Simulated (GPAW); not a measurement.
# Near-edge structure at the Si K edge of CuSi2P3 (P3m1), part 2 of 3

Wanted: the Si K-edge spectrum of CuSi2P3 (P3m1), site by site, with its photon-energy scale.

GPAW 26.7.0; X-ray absorption from dipole matrix elements to empty bands, plane-wave PAW LDA.

So far. Step 4 (Spectrum without a core hole, Si atom 6): Main maxima below 24 eV (height): 2.3 eV (2.01), 5.0 eV (1.67), 10.5 eV (1.24), 14.5 eV (0.99) and 19.1 eV (0.90). 

## 5. Supercell without a hole, the energy reference

Level of this step: plane-wave PAW DFT, LDA, self-consistent field (GPAW).

The photon energy needs a difference of total energies, so the cell and mesh of the coming hole run are first run without a hole.

Input file scf.py:

```python
import numpy as np
from ase import Atoms
from ase.parallel import parprint, paropen
from gpaw import GPAW, PW, FermiDirac, Mixer, MixerDif, setup_paths
from gpaw.test import gen
setup_paths.insert(0, '.')
gen('Si', name='nch1s', xcname='LDA', corehole=(1, 0, 0), write_xml=True)
from gpaw.mpi import world
world.barrier()

atoms = Atoms('Cu4P12Si8',
    cell=[[7.46397975, 0, 0],
     [-3.73198987, 6.46399607, 0],
     [0, 0, 9.085572]],
    scaled_positions=[[0.16666667, 0.33333333, 0.736991],
     [0.16666667, 0.83333333, 0.736991],
     [0.66666667, 0.33333333, 0.736991],
     [0.66666667, 0.83333333, 0.736991],
     [0, 0, 0.670485],
     [0, 0.5, 0.670485],
     [0.5, 0, 0.670485],
     [0.5, 0.5, 0.670485],
     [0.33333333, 0.16666667, 0.33468],
     [0.33333333, 0.66666667, 0.33468],
     [0.83333333, 0.16666667, 0.33468],
     [0.83333333, 0.66666667, 0.33468],
     [0.16666667, 0.33333333, 0.991734],
     [0.16666667, 0.83333333, 0.991734],
     [0.66666667, 0.33333333, 0.991734],
     [0.66666667, 0.83333333, 0.991734],
     [0, 0, 0.432801],
     [0, 0.5, 0.432801],
     [0.5, 0, 0.432801],
     [0.5, 0.5, 0.432801],
     [0.33333333, 0.16666667, 0.083308],
     [0.33333333, 0.66666667, 0.083308],
     [0.83333333, 0.16666667, 0.083308],
     [0.83333333, 0.66666667, 0.083308]],
    pbc=True)
atoms.calc = calc = GPAW(legacy_gpaw=True, mode=PW(430), xc='LDA', setups={16: 'nch1s'},
    kpts={'size': (3, 3, 2), 'gamma': True}, occupations=FermiDirac(0.1),
    charge=0, mixer=Mixer(0.1, 5, 50), maxiter=150,
    convergence={'density': 0.0001}, txt='scf.txt')
energy = atoms.get_potential_energy() + calc.get_reference_energy()
ef = calc.get_fermi_level()
out = dict(energy=energy, fermi=ef, forces=atoms.get_forces().tolist())
parprint(f'all-electron energy {energy:.4f} eV, Fermi level {ef:.4f} eV')
ev = np.array([[calc.get_eigenvalues(k, s) for k in range(len(calc.get_ibz_k_points()))] for s in range(calc.get_number_of_spins())])
out['homo'], out['lumo'], out['counts'] = ev[ev < ef].max(), ev[ev > ef].min(), sorted(set((ev < ef).sum((0, 2)).tolist()))
out['filled'] = (ev[:, 0] < ef).sum(1).tolist()
import json
with paropen('out.json', 'w') as f:
    json.dump(out, f)
```

Command:

```console
OMP_NUM_THREADS=1 mpirun -n 4 gpaw python scf.py
```

Numbers of over 12 decimals in the logs are rounded to 6 here.

What it wrote:

```text
Input parameters:
  convergence: {density: 0.0001}
  kpts: {gamma: True,
         size: (3, 3, 2)}
  maxiter: 150
  mixer: {backend: pulay,
          beta: 0.1,
          method: separate,
          nmaxold: 5,
          weight: 50}
  mode: {ecut: 430.0,
         name: pw}
  occupations: {fixmagmom: False,
                name: fermi-dirac,
                width: 0.1}
  setups: {16: nch1s}

Initialize ...

[...]
3s(2) :    -0.399754     1.114161
*s    :     0.600246
3p(2) :    -0.152955     1.005401
*p    :     0.847045
*d    :     0.000000
--------------------------------

Diagonalizing with gridspacing h=0.050

state   all-electron     PAW
-------------------------------
3s:      -0.399754    -0.399911
3p:      -0.152955    -0.153089
*d:                    0.032715
*f:                    0.069217
-------------------------------
all-electron energy -354084.8742 eV, Fermi level 6.3076 eV
[key lines of the parts left out:]
Converged after 18 iterations.
Dipole moment: (2.304778, -1.330665, -4.147992) |e|*Ang
Free energy:   -139.636315
Fermi level: 6.30764
```

Wall time 82 s (4 MPI ranks of Arm Neoverse V1, shared host); peak memory 0.34 GiB; 5.5 min of CPU time.

Reference energy: -354084.874 eV with the cores included.

## 6. Spectrum with XCH, Si atom 5

The holes are 7.5 Å apart. In GPAW the data set carries the hole's charge, so charge=0 means a charged cell and charge=-1 a neutral one. The excited electron is kept in the cell, where it fills the lowest empty states and screens the hole. After the field has converged, empty bands are computed with the density fixed and the dipole matrix elements are summed.

Input file xas.py:

```python
import numpy as np
from ase import Atoms
from ase.parallel import parprint, paropen
from gpaw import GPAW, PW, FermiDirac, Mixer, MixerDif, setup_paths
from gpaw.test import gen
setup_paths.insert(0, '.')
gen('Si', name='fch1s', xcname='LDA', corehole=(1, 0, 1), write_xml=True)
from gpaw.mpi import world
world.barrier()

atoms = Atoms('Cu4P12Si8',
    cell=[[7.46397975, 0, 0],
     [-3.73198987, 6.46399607, 0],
     [0, 0, 9.085572]],
    scaled_positions=[[0.16666667, 0.33333333, 0.736991],
     [0.16666667, 0.83333333, 0.736991],
     [0.66666667, 0.33333333, 0.736991],
     [0.66666667, 0.83333333, 0.736991],
     [0, 0, 0.670485],
     [0, 0.5, 0.670485],
     [0.5, 0, 0.670485],
     [0.5, 0.5, 0.670485],
     [0.33333333, 0.16666667, 0.33468],
     [0.33333333, 0.66666667, 0.33468],
     [0.83333333, 0.16666667, 0.33468],
     [0.83333333, 0.66666667, 0.33468],
     [0.16666667, 0.33333333, 0.991734],
     [0.16666667, 0.83333333, 0.991734],
     [0.66666667, 0.33333333, 0.991734],
     [0.66666667, 0.83333333, 0.991734],
     [0, 0, 0.432801],
     [0, 0.5, 0.432801],
     [0.5, 0, 0.432801],
     [0.5, 0.5, 0.432801],
     [0.33333333, 0.16666667, 0.083308],
     [0.33333333, 0.66666667, 0.083308],
     [0.83333333, 0.16666667, 0.083308],
     [0.83333333, 0.66666667, 0.083308]],
    pbc=True)
atoms.calc = calc = GPAW(legacy_gpaw=True, mode=PW(430), xc='LDA', setups={16: 'fch1s'},
    kpts={'size': (3, 3, 2), 'gamma': True}, occupations=FermiDirac(0.1),
    charge=-1, mixer=Mixer(0.1, 5, 50), maxiter=150,
    convergence={'density': 0.0001}, txt='scf.txt')
energy = atoms.get_potential_energy() + calc.get_reference_energy()
ef = calc.get_fermi_level()
out = dict(energy=energy, fermi=ef, forces=atoms.get_forces().tolist())
parprint(f'all-electron energy {energy:.4f} eV, Fermi level {ef:.4f} eV')
ev = np.array([[calc.get_eigenvalues(k, s) for k in range(len(calc.get_ibz_k_points()))] for s in range(calc.get_number_of_spins())])
out['homo'], out['lumo'], out['counts'] = ev[ev < ef].max(), ev[ev > ef].min(), sorted(set((ev < ef).sum((0, 2)).tolist()))
out['filled'] = (ev[:, 0] < ef).sum(1).tolist()

from ase.units import Ha
from gpaw.xas import dipole_matrix_elements
nb = int(calc.get_number_of_electrons() / 2) + 263
top, nb = nb, nb + 8 + nb // 12
nscf = calc.fixed_density(kpts={'size': (3, 3, 3), 'gamma': True}, nbands=nb,
    convergence={'bands': top, 'eigenstates': 1e-5}, maxiter=60, txt='nscf.txt')
cell = atoms.cell.array
ops = [cell.T @ U.T @ np.linalg.inv(cell.T) for U in nscf.wfs.kd.symmetry.op_scc]
E = np.arange(-6, 34, 0.1)
fwhm = np.interp(E, [4, 25], [0.9, 3.5])
Y, X, zero, highest = 0, 0, 1e9, 1e9
for spin in range(nscf.get_number_of_spins()):
    wfs = nscf.wfs
    A = dipole_matrix_elements(wfs.setups[16])
    eps = np.zeros((wfs.kd.nibzkpts, nb))
    d = np.zeros((3, A.shape[1], wfs.kd.nibzkpts, nb), complex)
    for kpt in wfs.kpt_u:
        if kpt.s == spin and 16 in kpt.P_ani:
            eps[kpt.k] = kpt.eps_n * Ha
            d[:, :, kpt.k] = (kpt.weight * wfs.nspins / 2) ** 0.5 * np.inner(A, kpt.P_ani[16])
    world.sum(eps)
    world.sum(d)
    T = np.einsum('amkn,bmkn->abkn', d, d.conj()).real
    T = sum(np.einsum('ai,ijkn,bj->abkn', R, T, R) for R in ops) / len(ops)
    empty = eps > ef
    zero, highest = min(zero, eps[empty].min()), min(highest, eps[:, top - 1].min())
    lines = [(eps, T, empty)] if spin == 0 else lines + [(eps, T, empty)]
for eps, T, empty in lines:
    f = np.einsum('aakn->akn', T).reshape(3, -1)
    x = eps.ravel() - zero
    w = np.interp(x, E, fwhm) / 2.35482
    g = np.exp(-0.5 * ((E[:, None] - x) / w) ** 2) / (w * (2 * np.pi) ** 0.5)
    Y = Y + (f * empty.ravel()) @ g.T
    X = X + (f * ~empty.ravel()) @ g.T
out.update(E=E.round(2).tolist(), xas=Y.tolist(), xes=X.tolist(), zero=zero, valid=highest - zero, nk=len(eps), nb=nb)
for i in range(0, len(E), 10):
    parprint(f'{E[i]:7.2f}', *(f'{v:10.3e}' for v in Y[:, i]))
import json
with paropen('out.json', 'w') as f:
    json.dump(out, f)
```

Command:

```console
OMP_NUM_THREADS=1 mpirun -n 4 gpaw python xas.py
```

What it wrote:

```text
Input parameters:
  charge: -1
  convergence: {density: 0.0001}
  kpts: {gamma: True,
         size: (3, 3, 2)}
  maxiter: 150
  mixer: {backend: pulay,
          beta: 0.1,
          method: separate,
          nmaxold: 5,
          weight: 50}
  mode: {ecut: 430.0,
         name: pw}
  occupations: {fixmagmom: False,
                name: fermi-dirac,
                width: 0.1}
  setups: {16: fch1s}

Initialize ...

[... PAW data sets ...]

Reference energy: -352091.771867  # eV

Spin-paired calculation

[... convergence settings ...]
Symmetries present (total): 1
  [... symmetry matrices ...]

18 k-points: 3 x 3 x 2 Monkhorst-Pack grid + [0.000000,0.000000,1/4]
10 k-points in the irreducible part of the Brillouin zone
       k-points in crystal coordinates                weights
   0:     0.00000000    0.00000000    0.00000000          1/18
   1:     0.00000000    0.00000000    0.50000000          1/18
   2:     0.00000000    0.33333333    0.00000000          2/18
   3:     0.00000000    0.33333333    0.50000000          2/18
   4:     0.33333333   -0.33333333    0.00000000          2/18
   5:     0.33333333   -0.33333333    0.50000000          2/18
   6:     0.33333333    0.00000000    0.00000000          2/18
   7:     0.33333333    0.00000000    0.50000000          2/18
   8:     0.33333333    0.33333333    0.00000000          2/18
   9:     0.33333333    0.33333333    0.50000000          2/18

Wave functions: Plane wave expansion
  Cutoff energy: 430.000 eV
  Number of coefficients (min, max): 8856, 8922
  Pulay-stress correction: 0.000000 eV/Ang^3 (de/decut=0.000000)
  Using FFTW library
  Wavefunction extrapolation:
    Improved wavefunction reuse through dual PAW basis

Occupation numbers: Fermi-Dirac:
  width: 0.1000  # eV

Eigensolver
   Davidson(niter=2)

Densities:
  Coarse grid: 36*36*45 grid
  Fine grid: 72*72*90 grid
  Total Charge: 0.000000

Density mixing:
  Method: separate
  Backend: pulay
  Linear mixing parameter: 0.1
  old densities: 5
  Width of damping distribution: 1.1
  Damping of long wavelength oscillations: 50

[... Hamiltonian set-up ...]
Number of atoms: 24
Number of atomic orbitals: 116
Number of bands in calculation: 87
Number of valence electrons: 137
Bands to converge: occupied

... initialized

Initializing position-dependent things.

Density initialized from atomic densities
Creating initial wave functions:
  87 bands from LCAO basis set

           P        P

             P        P
           Cu       Cu

         P   Cu   P   Cu

         Si P     Si P
              P         P
            Si       Si
                 P        P
              Si        Si

                 Si       Si

Atomic positions and initial magnetic moments

Positions:
   0 Cu     0.000000    2.154665    6.695985    ( 0.0000,  0.0000,  0.0000)
   1 Cu    -1.865995    5.386663    6.695985    ( 0.0000,  0.0000,  0.0000)
   2 Cu     3.731990    2.154665    6.695985    ( 0.0000,  0.0000,  0.0000)
   3 Cu     1.865995    5.386663    6.695985    ( 0.0000,  0.0000,  0.0000)
   4 P      0.000000    0.000000    6.091740    ( 0.0000,  0.0000,  0.0000)
   5 P     -1.865995    3.231998    6.091740    ( 0.0000,  0.0000,  0.0000)
   6 P      3.731990    0.000000    6.091740    ( 0.0000,  0.0000,  0.0000)
[...]
21 Si    -0.000000    4.309331    0.756901    ( 0.0000,  0.0000,  0.0000)
  22 Si     5.597985    1.077333    0.756901    ( 0.0000,  0.0000,  0.0000)
  23 Si     3.731990    4.309331    0.756901    ( 0.0000,  0.0000,  0.0000)

Unit cell:
           periodic     x           y           z      points  spacing
  1. axis:    yes    7.463980    0.000000    0.000000    36     0.1796
  2. axis:    yes   -3.731990    6.463996    0.000000    36     0.1796
  3. axis:    yes    0.000000    0.000000    9.085572    45     0.2019

  Lengths:   7.463980   7.463980   9.085572
  Angles:   90.000000  90.000000 120.000000

Effective grid spacing dv^(1/3) = 0.1959

iter:   1  -170.543524
iter:   2  -157.733676   +0.03  -0.89
iter:   3  -151.192509   -1.18  -0.95
iter:   4  -149.552420   -0.92  -1.06
iter:   5  -149.783966   -1.36  -1.25
iter:   6  -149.255167   -2.07  -1.23
iter:   7  -148.702513   -1.60  -1.54
iter:   8  -148.605416   -2.87  -1.98
iter:   9  -148.596721   -3.29  -2.27
iter:  10  -148.591371c  -4.02  -2.43
iter:  11  -148.590454c  -4.60  -2.65
iter:  12  -148.590090c  -4.75  -2.83
iter:  13  -148.589959c  -5.62  -2.96
iter:  14  -148.589969c  -4.71  -3.01
iter:  15  -148.589848c  -5.53  -3.27
iter:  16  -148.589850c  -5.76  -3.36
iter:  17  -148.589861c  -6.31  -3.72
iter:  18  -148.589864c  -6.81  -4.10c
iter:  19  -148.589867c  -7.72c -4.33c

Converged after 19 iterations.

Dipole moment: (2.497703, -1.442049, -4.120016) |e|*Ang

Energy contributions relative to reference atoms: (reference = -352091.771867)

Kinetic:        +65.376834
Potential:      -69.461329
External:        +0.000000
XC:            -144.387330
Entropy (-ST):   -0.227321
Local:           -0.004382
SIC:             +0.000000
--------------------------
Free energy:   -148.703528
Extrapolated:  -148.589867

Showing only first 2 kpts
 Kpt  Band  Eigenvalues  Occupancy
  0    66      5.69082    1.99725
  0    67      5.86026    1.98513
  0    68      5.86026    1.98513
  0    69      5.98299    1.95017

  1    66      5.84585    1.98712
  1    67      5.93599    1.96856
  1    68      5.93599    1.96856
[...]
Fermi level: 6.34970

No gap
No difference between direct/indirect transitions

Forces in eV/Ang:
  0 Cu    0.00000    0.00100   -0.06021
  1 Cu    0.00086   -0.00050   -0.06021
  2 Cu    0.00000   -0.00000   -0.03582
  3 Cu   -0.00086   -0.00050   -0.06021
  4 P    -0.00000    0.00000   -0.17430
  5 P     0.01890    0.01091    0.42720
  6 P    -0.00000   -0.02182    0.42720
[...]
21 Si    0.00000   -0.00000   -0.12492
 22 Si    0.05203   -0.03004   -0.06293
 23 Si    0.00000    0.06008   -0.06293
Scalar-relativistic atomic LDA calculation for Si (Silicon, Z=14)
Core hole in 1s state (1s occupation: 1.0)
450 radial gridpoints.
|------------------------------------------------|
|------------------------------------------------|
[... the atom generator's iteration count ...]

Energy contributions:
-------------------------
Kinetic:     +220.780583
XC:           -16.024777
Potential:   -425.439960
-------------------------
Total:       -220.684154

state      eigenvalue         ekin         rmax
-----------------------------------------------
1s^1.0 :   -70.908741    95.421565        0.072
2s^2.0 :    -6.456485    14.802915        0.434
2p^6.0 :    -4.992185    14.606350        0.356
3s^2.0 :    -0.832237     2.282916        1.576
3p^2.0 :    -0.531202     1.774628        1.742
-----------------------------------------------
(units: Bohr and Hartree)

Generating PAW setup
Kinetic energy of the core from tauc = 213.098295270902
Cutoffs:
rc(s)=2.000
rc(p)=2.000
rc(d)=2.000
rc(vbar)=1.800
rc(comp)=2.000
rc(nct)=2.000

Kinetic energy of the core states: 212.665494
Charge: 1.0
Core electrons: 9.0
Valence electrons: 4.0
Pseudo-core charge: 0.076274
Shape function alpha=2.500
Pseudo-electron charge 4.459138
state    eigenvalue         norm
--------------------------------
3s(2) :    -0.832237     1.189334
*s    :     0.167763
3p(2) :    -0.531202     1.002098
*p    :     0.468798
*d    :     0.000000
--------------------------------

Diagonalizing with gridspacing h=0.050

state   all-electron     PAW
-------------------------------
3s:      -0.832237    -0.832487
3p:      -0.531202    -0.531501
*d:                   -0.147046
*f:                   -0.019078
-------------------------------
all-electron energy -352240.3617 eV, Fermi level 6.3497 eV
[...]
31.00  3.337e-06  3.335e-06  3.588e-06
  32.00  3.025e-06  3.017e-06  3.424e-06
  33.00  2.792e-06  2.767e-06  3.154e-06
```

Elapsed: 11 min, on 4 MPI ranks; peak memory 0.8 GiB; 45 min of CPU time.

The Si K spectrum, Si atom 5, excited-electron core hole (neutral cell) (energy from the lowest empty level; intensity scaled to a mean of 1 over the first 20 eV; polarised curves are means over the symmetry-equivalent atoms):

```csv
E (eV),isotropic,ε ⊥ c,ε ∥ c
-2.0,0.00,0.00,0.00
-1.4,0.00,0.00,0.00
-0.8,0.02,0.02,0.02
-0.2,0.41,0.45,0.35
0.4,1.58,1.94,0.85
1.0,2.25,2.97,0.80
1.6,1.92,2.57,0.64
2.2,1.71,2.09,0.96
2.8,1.05,1.13,0.90
3.4,0.88,0.73,1.18
4.0,1.33,0.76,2.46
4.6,1.44,1.14,2.04
5.2,0.96,0.93,1.02
5.8,0.72,0.69,0.79
6.4,0.61,0.60,0.62
7.0,0.67,0.60,0.80
7.6,0.94,0.83,1.18
8.2,1.12,1.07,1.24
8.8,1.06,1.06,1.04
9.4,0.96,1.02,0.85
10.0,0.92,0.99,0.77
10.6,0.85,0.88,0.79
11.2,0.78,0.76,0.83
11.8,0.79,0.76,0.84
12.4,0.86,0.89,0.82
13.0,0.93,1.00,0.80
13.6,0.94,1.00,0.81
14.2,0.88,0.90,0.83
14.8,0.81,0.78,0.86
15.4,0.77,0.71,0.88
16.0,0.76,0.70,0.89
16.6,0.78,0.73,0.87
17.2,0.78,0.76,0.83
17.8,0.78,0.78,0.78
18.4,0.77,0.79,0.74
19.0,0.76,0.77,0.73
19.6,0.73,0.72,0.74
20.2,0.69,0.66,0.74
20.8,0.67,0.62,0.75
21.4,0.66,0.61,0.76
22.0,0.67,0.62,0.77
22.6,0.68,0.63,0.78
23.2,0.68,0.63,0.79
23.8,0.68,0.63,0.78
24.4,0.68,0.63,0.78
25.0,0.67,0.62,0.76
25.6,0.67,0.62,0.76
26.2,0.67,0.62,0.75
26.8,0.67,0.63,0.74
27.4,0.66,0.63,0.73
28.0,0.66,0.64,0.71
28.6,0.66,0.65,0.68
29.2,0.64,0.64,0.65
29.8,0.62,0.62,0.63
```

Main maxima below 24 eV (height): 0.9 eV (2.25), 4.4 eV (1.53), 8.3 eV (1.13) and 13.3 eV (0.95). 

The total-energy difference is 1844.51 eV. One term is added: -14.86 eV, since the hole is spin-paired here and a spin-polarised one costs that much less in the free atom (computed apart). The photon energy is then 1829.65 eV. The tabulated edge of the element is 1839 eV. The functional leaves an error in such absolute values: in the free atom LDA prices this hole 7.8 eV below PBE (computed apart), and PBE is itself good to a few eV.

(Part 2 of 3 ends here.)

[Banner, clock and machine lines of the logs are left out without a mark of their own.]

[Logs are printed without paths, hosts, clocks, repeated set-up lines and the standing remarks that a program may print on its own settings, such as how far it seeks lower states.]

[Hosts, paths, dates, database ids (printed as entryN), source tags and the programs' standing remarks are cut or masked in the printed files.]

[Lists of maxima count a maximum above −3 eV only where it reaches 4 % of the highest in the window and stands out from its surroundings by 2 % of it (1.5 % where it reaches 55 %); shoulders and weaker maxima are passed over, and of the rest the first, up to two pre-edge ones and the few strongest are named.]
